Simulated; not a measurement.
## N on Pb(110): change of the work function

How does N on the longbridge site change the work function of Pb(110) as the layer fills?

Program: an electronic-structure code. Level of theory: plane-wave DFT, LDA, built-in PAW, in the first sound run; inputs show where later runs differ. Results are calculated unless marked as measured.

This is a report of a sequence of runs, with most program output left out.

### 1. Set-up

The cell holds 5 atoms: 5 Pb. Cell: a = 4.950 Å, b = 3.500 Å, c = 25.000 Å, α = 90.0°, β = 90.0°, γ = 90.0°. Vacuum lies along c.

### 2. The clean slab

The bare slab comes first, as the zero from which every change is counted. The two lowest layers are held at bulk places and the upper ones relax. The dipole correction removes the false field that a one-sided slab makes across the periodic vacuum, so each face gets a flat vacuum level of its own.

The input, input.yaml:

```yaml
crystal:
  lattice:
    - [4.95, 0.0, 0.0]
    - [0.0, 3.5001785669, 0.0]
    - [0.0, 0.0, 25.0003571337]
  atoms:
    - { symbol: Pb, position: [0.0, 0.0, 0.3599948573] }
    - { symbol: Pb, position: [0.5, 0.5, 0.4299974287] }
    - { symbol: Pb, position: [0.0, 0.0, 0.5] }
    - { symbol: Pb, position: [0.5, 0.5, 0.5700025713] }
    - { symbol: Pb, position: [0.0, 0.0, 0.6400051427] }
kpoints:
  mp_grid: { grid: [6, 9, 1] }
hamiltonian:
  xc: lda
scf:
  occupations: { method: fermi_dirac, width: 0.1 }
  convergence: { dr2_threshold: 1.0e-08 }
efield:
  axis: 3
  dipole_correction: true
  ramp_position: 0.97
  ramp_width: 0.06
relax:
  f_tol: 0.02
  max_steps: 60
  constraints: [{ sites: [0, 1] }]
output:
  write_potential: true
  write_density: true
  volumetric_format: npy
```

Run with:

```console
$ dft run input.yaml --threads 8 --pin off --max-ram 12288MiB --backend cpu --events-out ev --progress --plain --runs-dir out
```

Elapsed: 27 s, on 8 threads of Intel Xeon Platinum 8175M at 2.50GHz (Skylake/Cascade Lake), shared host; peak memory 1.1 GiB; 3.2 min of CPU time.

The steps of the relaxation:

| step | energy less that of the first step (eV) | largest force component (eV/Å) |
| --- | --- | --- |
| 1 | 0.0000 | 0.6009 |
| 2 | -0.0927 | 0.3390 |
| 3 | -0.1391 | 0.1209 |
| 4 | -0.1497 | 0.0386 |
| 5 | -0.1507 | 0.0045 |

The run keeps the 4 symmetry operations that it works with, so distortions that break them were not tested.

The atoms that moved most (Å):

| atom | dx | dy | dz | length |
| --- | --- | --- | --- | --- |
| Pb5 | 0.000 | 0.000 | -0.520 | 0.520 |
| Pb3 | 0.000 | 0.000 | -0.237 | 0.237 |
| Pb4 | 0.000 | 0.000 | -0.125 | 0.125 |

The relaxed structure:

```cif
data_structure
_symmetry_space_group_name_H-M 'P 1'
_symmetry_Int_Tables_number 1
_cell_length_a 4.9500
_cell_length_b 3.5002
_cell_length_c 25.0004
_cell_angle_alpha 90.000
_cell_angle_beta 90.000
_cell_angle_gamma 90.000
_cell_volume 433.15
loop_
_atom_site_label
_atom_site_type_symbol
_atom_site_fract_x
_atom_site_fract_y
_atom_site_fract_z
_atom_site_occupancy
Pb1 Pb 0.00000 0.00000 0.35999 1
Pb2 Pb 0.50000 0.50000 0.43000 1
Pb3 Pb 0.00000 0.00000 0.49053 1
Pb4 Pb 0.50000 0.50000 0.56502 1
Pb5 Pb 0.00000 0.00000 0.61921 1
```

This step gave:

```yaml
energy_at_zero_smearing: -58010.5842 eV
work_function_upper_face: 4.016 eV
work_function_lower_face: 3.943 eV
dipole_along_the_normal: -0.007024 e·Å
step_between_the_vacuum_levels: 0.07336 eV
```

Running mean over 1.75 Å of the planar mean; the ramp of the sawtooth is left out. The electron's electrostatic potential energy less the Fermi level by z:

z (Å), electron's electrostatic potential energy less the Fermi level (eV) and a bar from the least value:
```
      3.5       3.94 ##############################
      4.0       3.94 ##############################
      4.5       3.94 ##############################
      5.0       3.94 ##############################
      5.5       3.93 ##############################
      6.0       3.90 ##############################
      6.5       3.82 #############################
      7.0       3.51 #############################
      7.5       2.38 ##########################
      8.0      -0.03 ###################
      8.5      -2.65 ############
      9.0      -4.50 #######
      9.5      -5.05 ######
     10.0      -5.22 #####
     10.5      -5.50 ####
     11.0      -6.21 ##
     11.5      -6.46 ##
     12.0      -6.21 ##
     12.5      -5.23 #####
     13.0      -4.77 ######
     13.5      -4.88 ######
     14.0      -5.94 ###
     14.5      -7.08 
     15.0      -7.09 
     15.5      -5.74 ####
     16.0      -2.86 ###########
     16.5       0.06 ###################
     17.0       2.50 ##########################
     17.5       3.61 #############################
     18.0       3.90 ##############################
     18.5       3.98 ##############################
     19.0       4.01 ##############################
     19.5       4.01 ##############################
     20.0       4.02 ##############################
     20.5       4.02 ##############################
     21.0       4.02 ##############################
     21.5       4.02 ##############################
```

The relaxation took 5 steps and lowered the energy by 0.15 eV; the largest force on the free atoms ends at 0.0045 eV/Å.

The work function of the upper face is 4.02 eV.

### 3. Adsorbate added, k-mesh 3×5×1, coverage 0.25 ML

System of this step: Pb20N (N/Pb(110)). The cell holds 21 atoms: 20 Pb and 1 N. Its edges and angles: a = 9.900 Å, b = 7.000 Å, c = 24.980 Å, α = 90.0°, β = 90.0°, γ = 90.0°. Vacuum lies along c.

The clean slab as it ended is repeated in the plane and the adsorbate is set on one face; the cell's size fixes the coverage, and the k-mesh shrinks with it to keep the sampling density about even. Adsorbate and upper layers relax, since the dipole depends on the height.

The input, input.yaml:

```yaml
crystal:
  lattice:
    - [9.9, 0.0, 0.0]
    - [0.0, 7.0003571338, 0.0]
    - [0.0, 0.0, 24.9804081015]
  atoms:
    - { symbol: Pb, position: [0.0, 0.0, 0.3602823446] }
    - { symbol: Pb, position: [0.25, 0.25, 0.4303408192] }
    - { symbol: Pb, position: [0.0, 0.0, 0.4909223224] }
    - { symbol: Pb, position: [0.25, 0.25, 0.565471474] }
    - { symbol: Pb, position: [0.0, 0.0, 0.6197019696] }
    - { symbol: Pb, position: [0.0, 0.5, 0.3602823446] }
    - { symbol: Pb, position: [0.25, 0.75, 0.4303408192] }
    - { symbol: Pb, position: [0.0, 0.5, 0.4909223224] }
    - { symbol: Pb, position: [0.25, 0.75, 0.565471474] }
    - { symbol: Pb, position: [0.0, 0.5, 0.6197019696] }
    - { symbol: Pb, position: [0.5, 0.0, 0.3602823446] }
    - { symbol: Pb, position: [0.75, 0.25, 0.4303408192] }
    - { symbol: Pb, position: [0.5, 0.0, 0.4909223224] }
    - { symbol: Pb, position: [0.75, 0.25, 0.565471474] }
    - { symbol: Pb, position: [0.5, 0.0, 0.6197019696] }
    - { symbol: Pb, position: [0.5, 0.5, 0.3602823446] }
    - { symbol: Pb, position: [0.75, 0.75, 0.4303408192] }
    - { symbol: Pb, position: [0.5, 0.5, 0.4909223224] }
    - { symbol: Pb, position: [0.75, 0.75, 0.565471474] }
    - { symbol: Pb, position: [0.5, 0.5, 0.6197019696] }
    - { symbol: "N", position: [0.25, 0.0, 0.6397176554] }
kpoints:
  mp_grid: { grid: [3, 5, 1] }
hamiltonian:
  xc: lda
scf:
  occupations: { method: fermi_dirac, width: 0.1 }
  convergence: { dr2_threshold: 1.0e-08 }
efield:
  axis: 3
  dipole_correction: true
  ramp_position: 0.97
  ramp_width: 0.06
relax:
  f_tol: 0.02
  max_steps: 60
  constraints: [{ sites: [0, 1, 5, 6, 10, 11, 15, 16] }]
output:
  bader: true
  dos: { projected: true, e_range: [-8, 4] }
  write_potential: true
  write_density: true
  volumetric_format: npy
  elf: true
```

The job ended after 5.1 min (8 threads; peak memory 7.7 GiB; 39 min of CPU time).

This run has no spin polarisation although its electron count is odd.

Relaxation path:

| step | energy less that of the first step (eV) | largest force component (eV/Å) |
| --- | --- | --- |
| 1 | 0.0000 | 1.8665 |
| 2 | -0.5542 | 0.7959 |
| 3 | -0.7587 | 0.3826 |
| 4 | -0.8196 | 0.1246 |
| 5 | -0.8046 | 0.2532 |
| 6 | -0.8307 | 0.0365 |
| 7 | -0.8315 | 0.0487 |
| 8 | -0.8324 | 0.0215 |
| 9 | -0.8326 | 0.0020 |

Relaxation step 5 was tried and not accepted.

The run keeps the 4 symmetry operations that it works with, so distortions that break them were not tested.

The atoms that moved most (Å):

| atom | dx | dy | dz | length |
| --- | --- | --- | --- | --- |
| N21 | 0.000 | 0.000 | -0.668 | 0.668 |
| Pb5 | 0.203 | 0.000 | 0.177 | 0.269 |
| Pb15 | -0.203 | 0.000 | 0.177 | 0.269 |
| Pb9 | 0.000 | -0.156 | -0.042 | 0.162 |
| Pb4 | 0.000 | 0.156 | -0.042 | 0.162 |
| Pb10 | -0.097 | 0.000 | 0.054 | 0.111 |
| Pb20 | 0.097 | 0.000 | 0.054 | 0.111 |
| Pb18 | 0.090 | 0.000 | 0.024 | 0.093 |

The relaxed structure:

```
Pb N
1.0
     9.90000    0.00000    0.00000
     0.00000    7.00036    0.00000
     0.00000    0.00000   24.98041
Pb N
20 1
Cartesian
  0.0000 0.0000 9.0000
  2.4750 1.7501 10.7501
  -0.0275 0.0000 12.2869
  2.4750 1.9063 14.0842
  0.2028 0.0000 15.6573
  0.0000 3.5002 9.0000
  2.4750 5.2503 10.7501
  -0.0900 3.5002 12.2873
  2.4750 5.0941 14.0842
  -0.0971 3.5002 15.5344
  4.9500 0.0000 9.0000
  7.4250 1.7501 10.7501
  4.9775 0.0000 12.2869
  7.4250 1.7531 14.1115
  4.7472 0.0000 15.6573
  4.9500 3.5002 9.0000
  7.4250 5.2503 10.7501
  5.0400 3.5002 12.2873
  7.4250 5.2472 14.1115
  5.0471 3.5002 15.5344
  2.4750 0.0000 15.3128
```

This step gave:

| Property | Result |
| --- | --- |
| energy at zero smearing | -232414.4492 eV |
| work function, upper face | 3.874 eV |
| work function, lower face | 3.901 eV |
| dipole along the normal | 0.01023 e·Å |
| step between the vacuum levels | -0.02672 eV |

Running mean over 1.75 Å of the planar mean; the ramp of the sawtooth is left out. The electron's electrostatic potential energy less the Fermi level by z:

z (Å), electron's electrostatic potential energy less the Fermi level (eV) and a bar from the least value:
```
      3.5       3.90 ##############################
      4.0       3.90 ##############################
      4.5       3.90 ##############################
      5.0       3.90 ##############################
      5.5       3.89 ##############################
      6.0       3.86 ##############################
      6.5       3.78 ##############################
      7.0       3.48 #############################
      7.5       2.35 ##########################
      8.0      -0.06 ###################
      8.5      -2.69 ############
      9.0      -4.54 #######
      9.5      -5.09 #####
     10.0      -5.26 #####
     10.5      -5.50 ####
     11.0      -6.14 ##
     11.5      -6.39 ##
     12.0      -6.20 ##
     12.5      -5.42 ####
     13.0      -5.06 #####
     13.5      -5.11 #####
     14.0      -5.77 ###
     14.5      -6.78 #
     15.0      -7.01 
     15.5      -6.15 ##
     16.0      -3.74 #########
     16.5      -0.71 #################
     17.0       1.93 #########################
     17.5       3.35 ############################
     18.0       3.72 ##############################
     18.5       3.83 ##############################
     19.0       3.86 ##############################
     19.5       3.87 ##############################
     20.0       3.87 ##############################
     20.5       3.87 ##############################
     21.0       3.87 ##############################
     21.5       3.87 ##############################
```

The density of states has structure finer than the step of the table below, so its rows give means over 0.5 eV, whole bins alone (the curve runs from -8 to 1.98 eV). Peaks (eV: height): -7.40: 50.0, -7.25: 42.9, -3.79: 52.9, -2.08: 39.3, 0.63: 30.0, 1.29: 49.5, 1.71: 31.6.

The density of states by energy, zero at the Fermi level; means over each step:

energy (eV), density of states (states/eV a cell) and a bar:
```
     -7.5       14.8 ###########################
     -7.0       13.3 ########################
     -6.5        2.6 #####
     -6.0        0.0 
     -5.5        0.0 
     -5.0        0.0 
     -4.5        0.0 
     -4.0        4.7 #########
     -3.5        6.3 ###########
     -3.0        9.3 #################
     -2.5       13.0 #######################
     -2.0       13.3 ########################
     -1.5       10.1 ##################
     -1.0       12.9 #######################
     -0.5       10.8 ###################
      0.0        9.7 #################
      0.5       13.6 ########################
      1.0       13.8 #########################
      1.5       16.7 ##############################
```

Projected DOS per atom over height of the atomic layer and energy from the Fermi level. Layers: Pb4 Pb4 Pb4 Pb4 Pb4N from below.

Ten even steps from '0' (0.00 states/eV) to '9' (0.96 states/eV), each cell a mean:
```
86565
96587
94656
93546
83445
84546
76646
55454
67665
68756
46655
12336
01345
00000
00000
00000
00000
00000
00000
44545
79775
64545
```
Columns: height of the atomic layer (Å) from 9 to 15.5 (not evenly spaced); rows upwards: energy from the Fermi level (eV) from -7.96 to 1.95.

ELF in the ca plane at fractional y = 0.000, with atoms of Pb and N within 0.2 Å of it. It is the smooth field of the valence electrons, not physical close to the nuclei.

Ten even steps from '0' (0.00) to '9' (0.82), each cell a mean:
```
24555200343344200344334421355653100000000000
24555544433344433443223455556542100000000000
12455544332233444432222345554321000000000000
01234433222222233221221122222100000000000000
00011222222222111112222111000000000000000000
00000011112221111112222210000000000000000000
00000111122221111112222210000000000000000000
00122322222222222111222111110000000000000000
01344444322223333322211233443210000000000000
13555554433334444443223455555431000000000000
24555422443344312444333444556642100000000000
24555100243344200244334300255653100000000000
24555200343344200344334300155653100000000000
23555544433334444444223421355542100000000000
12455444332223344432112333333321000000000000
01233433322222223211124555321100000000000000
00011222222221111100158889852000000000000000
00000111222221111001269538973100000000000000
00001112222221111001269769963100000000000000
00122232222222222110136888631000000000000000
01344443332222333321112333322110000000000000
13455544433333444443222333444431000000000000
24555422443344422444334310255543100000000000
24555100243344200244334200155653100000000000
```
Columns run along c (16.0 Å, from fractional 0.27 to 0.91 of the cell), rows up along a (9.9 Å). Atoms in or near the plane, at fractional coordinates: Pb at (0.36, 0.00), Pb at (0.49, 0.00), Pb at (0.63, 0.02), Pb at (0.36, 0.50), Pb at (0.49, 0.50), Pb at (0.63, 0.48), N at (0.61, 0.25).

Electrostatic potential energy in the ca plane at fractional y = 0.000, with atoms of Pb and N within 0.2 Å of it. With pseudopotentials it is smooth inside the atoms' cores, unlike the true potential.

Ten even steps from '0' (-41 eV) to '9' (5 eV), each cell a mean:
```
99983021048983022048986100048999999999999999
99987201379986200379998643589999999999999999
99998877899998766899999988899999999999999999
99999999999999999999999999999999999999999999
99999999999999999999999999999999999999999999
99999999999999999999999999999999999999999999
99999999999999999999999999999999999999999999
99999999999999999999999999999999999999999999
99999888999999888899999999999999999999999999
99998534689998533689999877789999999999999999
99985000168985000158997310268999999999999999
99982032038982033038985012028999999999999999
99983021048983011048984023017999999999999999
99987201379997311379986100048999999999999999
99998867899999877899998643589999999999999999
99999999999999999999999888999999999999999999
99999999999999999999998426999999999999999999
99999999999999999999995001899999999999999999
99999999999999999999996103899999999999999999
99999999999999999999999768999999999999999999
99999888999999988999999877899999999999999999
99998534689998644689997410268999999999999999
99985000168985100168985012028999999999999999
99982032038983033038984023017999999999999999
```
Columns run along c (16.0 Å, from fractional 0.27 to 0.91 of the cell; values clipped at the 3rd and 97th percentile), rows up along a (9.9 Å). Atoms in or near the plane, at fractional coordinates: Pb at (0.36, 0.00), Pb at (0.49, 0.00), Pb at (0.63, 0.02), Pb at (0.36, 0.50), Pb at (0.49, 0.50), Pb at (0.63, 0.48), N at (0.61, 0.25).

Valence density in the ca plane at fractional y = 0.000, with atoms of Pb and N within 0.2 Å of it. It is the smooth field of the valence electrons, not physical close to the nuclei.

Ten steps, logarithmic in the rise over the least value, from '0' (0.00 × 1e0 e/Å³) to '9' (8.72 × 1e0 e/Å³), each cell a mean:
```
00135799742235799753224688752100000000000000
00123566532124577532112455431000000000000000
00012333321112343321111222210000000000000000
00000111111111121111111111000000000000000000
00000001111111111111111100000000000000000000
00000000111111110111111100000000000000000000
00000000111111111111111100000000000000000000
00000011111111111111111110000000000000000000
00001222211112222211111111110000000000000000
00012455421123455421112233321000000000000000
00124788642224788642123567642100000000000000
00135899852235899853224799853100000000000000
00135799742235799753224799863100000000000000
00123566532123566532123688742100000000000000
00012333321112333221112455431000000000000000
00000111111111111111123444311000000000000000
00000001111111111001124665310000000000000000
00000000111111100001136787420000000000000000
00000000111111110001135776420000000000000000
00000011111111111111123554310000000000000000
00001222211111222211112344321000000000000000
00012455421122455421113566532100000000000000
00124788642224688642224799853100000000000000
00135899852235899853224799863100000000000000
```
Columns run along c (16.0 Å, from fractional 0.27 to 0.91 of the cell), rows up along a (9.9 Å). Atoms in or near the plane, at fractional coordinates: Pb at (0.36, 0.00), Pb at (0.49, 0.00), Pb at (0.63, 0.02), Pb at (0.36, 0.50), Pb at (0.49, 0.50), Pb at (0.63, 0.48), N at (0.61, 0.25).

The relaxation took 9 steps and lowered the energy by 0.83 eV; the largest force on the free atoms ends at 0.0020 eV/Å.

By hand: a sheet of dipoles makes a step −p/(ε₀A) in the electron's potential. With e/ε₀ = 180.95 V·Å, p = 0.01023 e·Å and A = 69.30 Å², that is −180.95 × (0.01023) / 69.30 = -0.027 eV, and the two vacuum levels of the run differ by -0.027 eV.

The covered face has 3.87 eV, -0.14 eV against the clean one; the bare back face has moved by -0.04 eV, a measure of how thin the slab is. The added atoms end 0.3 Å under the highest substrate atom on average, so this is no overlayer any more.

(Continued in part 2 of 3.)

[Logs are printed without paths, hosts, clocks, repeated set-up lines and the standing remarks that a program may print on its own settings, such as how far it seeks lower states.]

[Hosts, paths, dates, database ids (printed as entryN), source tags and the programs' standing remarks are cut or masked in the printed files.]

[Maps of the electrostatic potential energy from the program leave out the sawtooth potential of an applied field or a dipole correction, so their vacuum need not be flat; planar profiles and work functions include it.]

[The density of states shown here was stored with 400 of the rows of the run's finer table, so its peaks can read low, often by over a quarter, or be missed, and its means over a window can be off by a tenth or more.]
